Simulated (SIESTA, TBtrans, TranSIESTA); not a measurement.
# Cr chain with an N atom bridging one bond: electron transport, part 2 of 2

How does Cr chain with an N atom bridging one bond carry current as the voltage rises? The current runs along the third cell vector; the first and last atoms are layers of the leads.

SIESTA 5.4.2, TranSIESTA 5.4.2 and TBtrans 5.4.2; LDA, numerical atomic orbitals (DZP), PseudoDojo norm-conserving files converted to PSML; Green functions with half-infinite leads (the session's first sound run).

So far. Step 8 (Transmission and current under bias, bias 0.6 V): The current is 52.6 μA for both spins, so I/V is 1.13 G0. TBtrans prints each spin apart. Step 9 (The open system under bias, bias 0.9 V): The open region is not held to a fixed charge; it ends 0.022 electron over neutrality, which is small. Over a third of the bias falls in the electrode layers or within 2 Å of them; a longer scattering region was not tried.

## Step 10: Transmission and current under bias, bias 0.9 V

This step: LDA, numerical atomic orbitals (DZP), PseudoDojo norm-conserving files converted to PSML; open system by non-equilibrium Green functions (TBtrans 5.4.2).

The input, TBT.fdf:

```
TS.Voltage 0.9 eV
%block TBT.k
  1 0 0 0.0
  0 1 0 0.0
  0 0 1 0.0
%endblock TBT.k
%block TBT.Contour.line
  from -2.0125 eV to 2.0125 eV
  delta 0.025 eV
  method mid-rule
%endblock TBT.Contour.line
TBT.T.Bulk true
TBT.DOS.Gf true
TBT.T.Eig 3
TBT.Elecs.Eta 0.0001 eV
TBT.DOS.A true
TBT.Current.Orb true
%include DEV.fdf
```

Started as:

```bash
> OMP_NUM_THREADS=1 mpirun -n 4 tbtrans TBT.fdf > main.tbt0.9.out
```

Wall time 5 s (4 MPI ranks of Arm Neoverse V1, shared host); peak memory 0.2 GiB.

Each spin; bias 0.9 V; set to 0 where a lead has no channel. Transmission against energy, zero at the mean Fermi level:

```csv
energy (eV),up,down
-2.000,1.37,0
-1.900,1.41,0
-1.800,1.58,0
-1.700,1.73,0
-1.600,1.80,2.9e-4
-1.500,1.87,7.7e-7
-1.400,2.01,4.5e-4
-1.300,2.25,0.00226
-1.200,2.62,0.00606
-1.100,3.15,0.0127
-1.075,3.19,0.0149
-1.000,2.30,0.0231
-0.900,3.35,0.0388
-0.800,2.94,0.0615
-0.700,3.02,0.0935
-0.600,2.55,0.137
-0.500,2.58,0.196
-0.400,2.60,0.272
-0.300,2.48,0.366
-0.200,0.946,0.477
-0.100,0.959,0.598
0.000,0.974,0.719
0.100,0.975,0.830
0.200,0.958,0.918
0.300,0.925,0.971
0.400,0.895,0.995
0.500,0.879,0.998
0.575,1.33,0.989
0.600,1.33,0.984
0.700,0.846,0.957
0.800,0.850,0.918
0.900,0.851,0.859
1.000,0.847,0.722
1.100,0.835,2.34
1.200,0.802,2.33
1.300,0.712,2.36
1.400,0.301,2.41
1.500,1.25,2.45
1.600,1.33,2.46
1.700,1.36,2.47
1.800,1.36,2.51
1.900,1.36,1.59
2.000,1.34,1.55
```

The current is 69.2 μA for both spins, so I/V is 0.993 G0. TBtrans prints each spin apart.

## Step 11: Self-consistent junction under bias, bias 1.2 V

This step: LDA, numerical atomic orbitals (DZP), PseudoDojo norm-conserving files converted to PSML; open system by non-equilibrium Green functions (TranSIESTA 5.4.2).

The bias moves on to 1.2 V from the last converged density.

The input, DEV.fdf:

```
SystemLabel DEV
NumberOfAtoms 13
NumberOfSpecies 2
%block ChemicalSpeciesLabel
  1 24 Cr
  2 7 N
%endblock ChemicalSpeciesLabel
LatticeConstant 1.0 Ang
%block LatticeVectors
  9.000000 0.000000 0.000000
  0.000000 9.000000 0.000000
  0.000000 0.000000 29.000000
%endblock LatticeVectors
AtomicCoordinatesFormat Ang
%block AtomicCoordinatesAndAtomicSpecies
  4.500000 4.500000 1.200000 1
  4.500000 4.500000 3.600000 1
  4.500000 4.500000 6.000000 1
  4.500000 4.500000 8.400000 1
  4.500000 4.500000 10.800000 1
  4.500000 4.500000 13.200000 1
  5.650218 4.500000 14.500000 2
  4.500000 4.500000 15.800000 1
  4.500000 4.500000 18.200000 1
  4.500000 4.500000 20.600000 1
  4.500000 4.500000 23.000000 1
  4.500000 4.500000 25.400000 1
  4.500000 4.500000 27.800000 1
%endblock AtomicCoordinatesAndAtomicSpecies
%block DM.InitSpin
  1 4.00
  2 4.00
  3 4.00
  4 4.00
  5 4.00
  6 4.00
  8 4.00
  9 4.00
  10 4.00
  11 4.00
  12 4.00
  13 4.00
%endblock DM.InitSpin
XC.Functional LDA
XC.Authors PW92
PAO.BasisSize DZP
PAO.EnergyShift 0.01 Ry
PAO.SplitNorm 0.15
Mesh.Cutoff 300 Ry
ElectronicTemperature 300 K
Spin polarized
MaxSCFIterations 120
SCF.MustConverge true
SCF.DM.Tolerance 0.002
SCF.H.Tolerance 0.03 eV
TS.SCF.DM.Tolerance 0.0001
TS.SCF.H.Tolerance 3.675e-04 Ry
SCF.Mixer.Method Pulay
SCF.Mixer.Weight 0.05
SCF.Mixer.History 4
WriteMullikenPop 1
%block kgrid.MonkhorstPack
  1 0 0 0.0
  0 1 0 0.0
  0 0 6 0.0
%endblock kgrid.MonkhorstPack
%block TS.Elecs
  Left
  Right
%endblock TS.Elecs
%block TS.Elec.Left
  HS ELEC.TSHS
  DM-init bulk
  chemical-potential Left
  semi-inf-direction -A3
  electrode-position 1
  bulk true
  Eta 0.0001 eV
  Out-of-core true
  tbt.Out-of-core false
%endblock TS.Elec.Left
%block TS.Elec.Right
  HS ELEC.TSHS
  DM-init bulk
  chemical-potential Right
  semi-inf-direction +A3
  electrode-position end -1
  bulk true
  Eta 0.0001 eV
  Out-of-core true
  tbt.Out-of-core false
%endblock TS.Elec.Right
%block TS.ChemPots
  Left
  Right
%endblock TS.ChemPots
%block TS.ChemPot.Left
  mu V/2
  contour.eq
    begin
      C-Left
      T-Left
    end
%endblock TS.ChemPot.Left
%block TS.Contour.C-Left
  part circle
  from -90.0 eV + V/2 to -10 kT + V/2
  points 40
  method g-legendre
%endblock TS.Contour.C-Left
%block TS.Contour.T-Left
  part tail
  from prev to inf
  points 10
  method g-fermi
%endblock TS.Contour.T-Left
%block TS.ChemPot.Right
  mu -V/2
  contour.eq
    begin
      C-Right
      T-Right
    end
%endblock TS.ChemPot.Right
%block TS.Contour.C-Right
  part circle
  from -90.0 eV - V/2 to -10 kT - V/2
  points 40
  method g-legendre
%endblock TS.Contour.C-Right
%block TS.Contour.T-Right
  part tail
  from prev to inf
  points 10
  method g-fermi
%endblock TS.Contour.T-Right
TS.Elecs.Neglect.Principal true
TS.Contours.Eq.Pole 2.5 eV
%block TS.Contours.nEq
  neq
%endblock TS.Contours.nEq
%block TS.Contour.nEq.neq
  part line
  from -|V|/2 - 5 kT to |V|/2 + 5 kT
  delta 0.02 eV
  method mid-rule
%endblock TS.Contour.nEq.neq
SaveElectrostaticPotential true
DM.UseSaveDM true
SolutionMethod transiesta
TS.Voltage 1.2 eV
TS.SCF.dQ.Converge false
TS.Contours.nEq.Eta 0.005 eV
```

Started as:

```bash
> OMP_NUM_THREADS=1 mpirun -n 4 siesta DEV.fdf > main.scf1.2.out
```

Run time: 33 s. Hardware: 4 MPI ranks; peak memory 1.1 GiB.

Electrostatic, mean over the points within 1.5 Å of the atoms' projections. Table of potential energy less that at 0 V, bias 1.2 V by z:

```csv
z (Å),"potential energy less that at 0 V, bias 1.2 V (eV)"
0,0.600
1,0.587
2,0.574
3,0.562
4,0.552
5,0.545
6,0.543
7,0.553
8,0.577
9,0.564
10,0.438
11,0.301
12,0.279
13,0.194
14,0.216
15,0.197
16,0.0979
17,-0.201
18,-0.140
19,-0.404
20,-0.642
21,-0.625
22,-0.572
23,-0.548
24,-0.546
25,-0.553
26,-0.564
27,-0.577
28,-0.591
```

The open region is not held to a fixed charge; it ends 0.025 electron over neutrality, which is small. Over a third of the bias falls in the electrode layers or within 2 Å of them; a longer scattering region was not tried.

## Step 12: Transmission and current under bias, bias 1.2 V

This step: LDA, numerical atomic orbitals (DZP), PseudoDojo norm-conserving files converted to PSML; open system by non-equilibrium Green functions (TBtrans 5.4.2).

TBT.fdf: that of step 10 with these lines changed.

```diff
@@ -1,2 +1,2 @@
-TS.Voltage 0.9 eV
+TS.Voltage 1.2 eV
 %block TBT.k
```

Started as:

```bash
> OMP_NUM_THREADS=1 mpirun -n 4 tbtrans TBT.fdf > main.tbt1.2.out
```

It took 5.1 s on 4 MPI ranks; peak memory 0.2 GiB.

Each spin; bias 1.2 V; set to 0 where a lead has no channel. The transmission by energy, zero at the mean Fermi level:

```csv
energy (eV),up,down
-2.000,1.43,0
-1.800,1.45,0
-1.600,1.90,0
-1.400,2.00,1.8e-4
-1.200,2.51,0.00489
-1.100,2.97,0.0108
-1.000,2.45,0.0201
-0.900,2.84,0.0342
-0.800,2.01,0.0546
-0.750,2.56,0.0678
-0.600,2.40,0.124
-0.400,1.63,0.250
-0.200,0.932,0.451
0.000,0.980,0.709
0.200,0.960,0.909
0.400,1.52,0.993
0.600,1.71,0.987
0.650,1.72,0.976
0.800,1.28,0.930
1.000,0.843,0.821
1.200,0.812,1.38
1.400,0.665,2.32
1.600,1.10,2.41
1.625,1.17,2.41
1.800,1.33,1.60
2.000,1.32,1.55
```

The current is 90.7 μA for both spins, so I/V is 0.975 G0. TBtrans prints each spin apart.

## Step 13: Comparing the runs

The series side by side:

```csv
bias (V),"current (A, both spins)"
0.3,3.45e-5
0.6,5.26e-5
0.9,6.92e-5
1.2,9.07e-5
```

The runs together, line up. The transmission, up by energy, zero at the mean Fermi level:

```csv
energy (eV),0.3,0.6,0.9,1.2
-2.000,1.54,1.35,1.37,1.43
-1.800,1.69,1.64,1.58,1.45
-1.600,1.80,1.77,1.80,1.90
-1.400,2.23,2.04,2.01,2.00
-1.200,3.85,2.78,2.62,2.51
-1.100,4.49,3.37,3.15,2.97
-1.075,4.62,3.29,3.19,2.89
-1.025,4.77,4.04,2.88,2.00
-1.000,4.77,4.01,2.30,2.45
-0.900,4.41,3.53,3.35,2.84
-0.800,3.20,3.13,2.94,2.01
-0.600,3.40,3.21,2.55,2.40
-0.400,3.61,2.70,2.60,1.63
-0.200,2.85,2.73,0.946,0.932
0.000,2.61,0.965,0.974,0.980
0.200,0.879,0.928,0.958,0.960
0.400,0.804,0.862,0.895,1.52
0.600,0.781,0.805,1.33,1.71
0.800,0.815,0.856,0.850,1.28
1.000,0.880,0.861,0.847,0.843
1.200,1.24,0.739,0.802,0.812
1.400,1.33,1.33,0.301,0.665
1.600,1.33,1.38,1.33,1.10
1.800,1.31,1.36,1.36,1.33
2.000,1.28,1.33,1.34,1.32
```

## Step 14: The I-V curve

This step: LDA, numerical atomic orbitals (DZP), PseudoDojo norm-conserving files converted to PSML; open system by non-equilibrium Green functions (SIESTA post-processed).

The currents of all voltages are gathered, beside the estimate that a fixed zero-bias T(E) would give.

Current through one cell, both spins against bias:

```csv
bias (V),self-consistent (μA),from the zero-bias transmission (μA)
0.000,0,0
0.300,34.5,38.6
0.600,52.6,74.6
0.900,69.2,109
1.200,90.7,142
```

## Step 15: Self-consistent junction under bias

This step: LDA, numerical atomic orbitals (DZP), PseudoDojo norm-conserving files converted to PSML; open system by non-equilibrium Green functions (TranSIESTA 5.4.2).

This case is set to 4 V without a zero-bias run before it.

DEV.fdf: that of step 11 with these lines changed.

```diff
@@ -51,3 +51,3 @@
 Spin polarized
-MaxSCFIterations 120
+MaxSCFIterations 100
 SCF.MustConverge true
@@ -150,3 +150,3 @@
 SolutionMethod transiesta
-TS.Voltage 1.2 eV
+TS.Voltage 4.0 eV
 TS.SCF.dQ.Converge false
```

Started as:

```bash
> OMP_NUM_THREADS=1 mpirun -n 4 siesta DEV.fdf > main.v0.scf4.out
```

Elapsed: 6.5 s, on 4 MPI ranks; peak memory 0.2 GiB.

The input was rejected at the start.

The fault put into the input: a first voltage of several volts (bias = [4.0]).

The program wants the density file of a run at 0 V, and none was at hand; from there the bias is raised in steps of some tenths of a volt.

## Step 16: Results

* conductance, first run: 1.69 G₀
* current at 1.2 V, first run: 90.7 μA

What this shows: The junction conducts 1.69 G0 at zero bias and carries 90.7 μA at 1.2 V. The junction passes 85 % of what the lead's channels allow. Its spin polarisation (up − down)/(up + down) at the Fermi level is 49 %, and it runs from 42 to 55 % within 0.08 eV. At 1.2 V the self-consistent current is 0.64 times what the zero-bias transmission gives. The geometry stands as built, unrelaxed; at zero bias the first case bears forces up to 1.8 eV/Å on atoms away from the electrode layers. The leads are evenly spaced chains of single atoms, an idealisation: real ones can dimerise or buckle. Of the session's 14 records, 1 is not shown: repeated electrode runs and relaxations, cycles of the same form as earlier ones, some side tests of settings, or summaries that rest on unsound runs.

[Logs are printed without paths, hosts, clocks, repeated set-up lines and the standing remarks that a program may print on its own settings, such as how far it seeks lower states.]

[Hosts, paths, dates, database ids (printed as entryN), source tags and the programs' standing remarks are cut or masked in the printed files.]
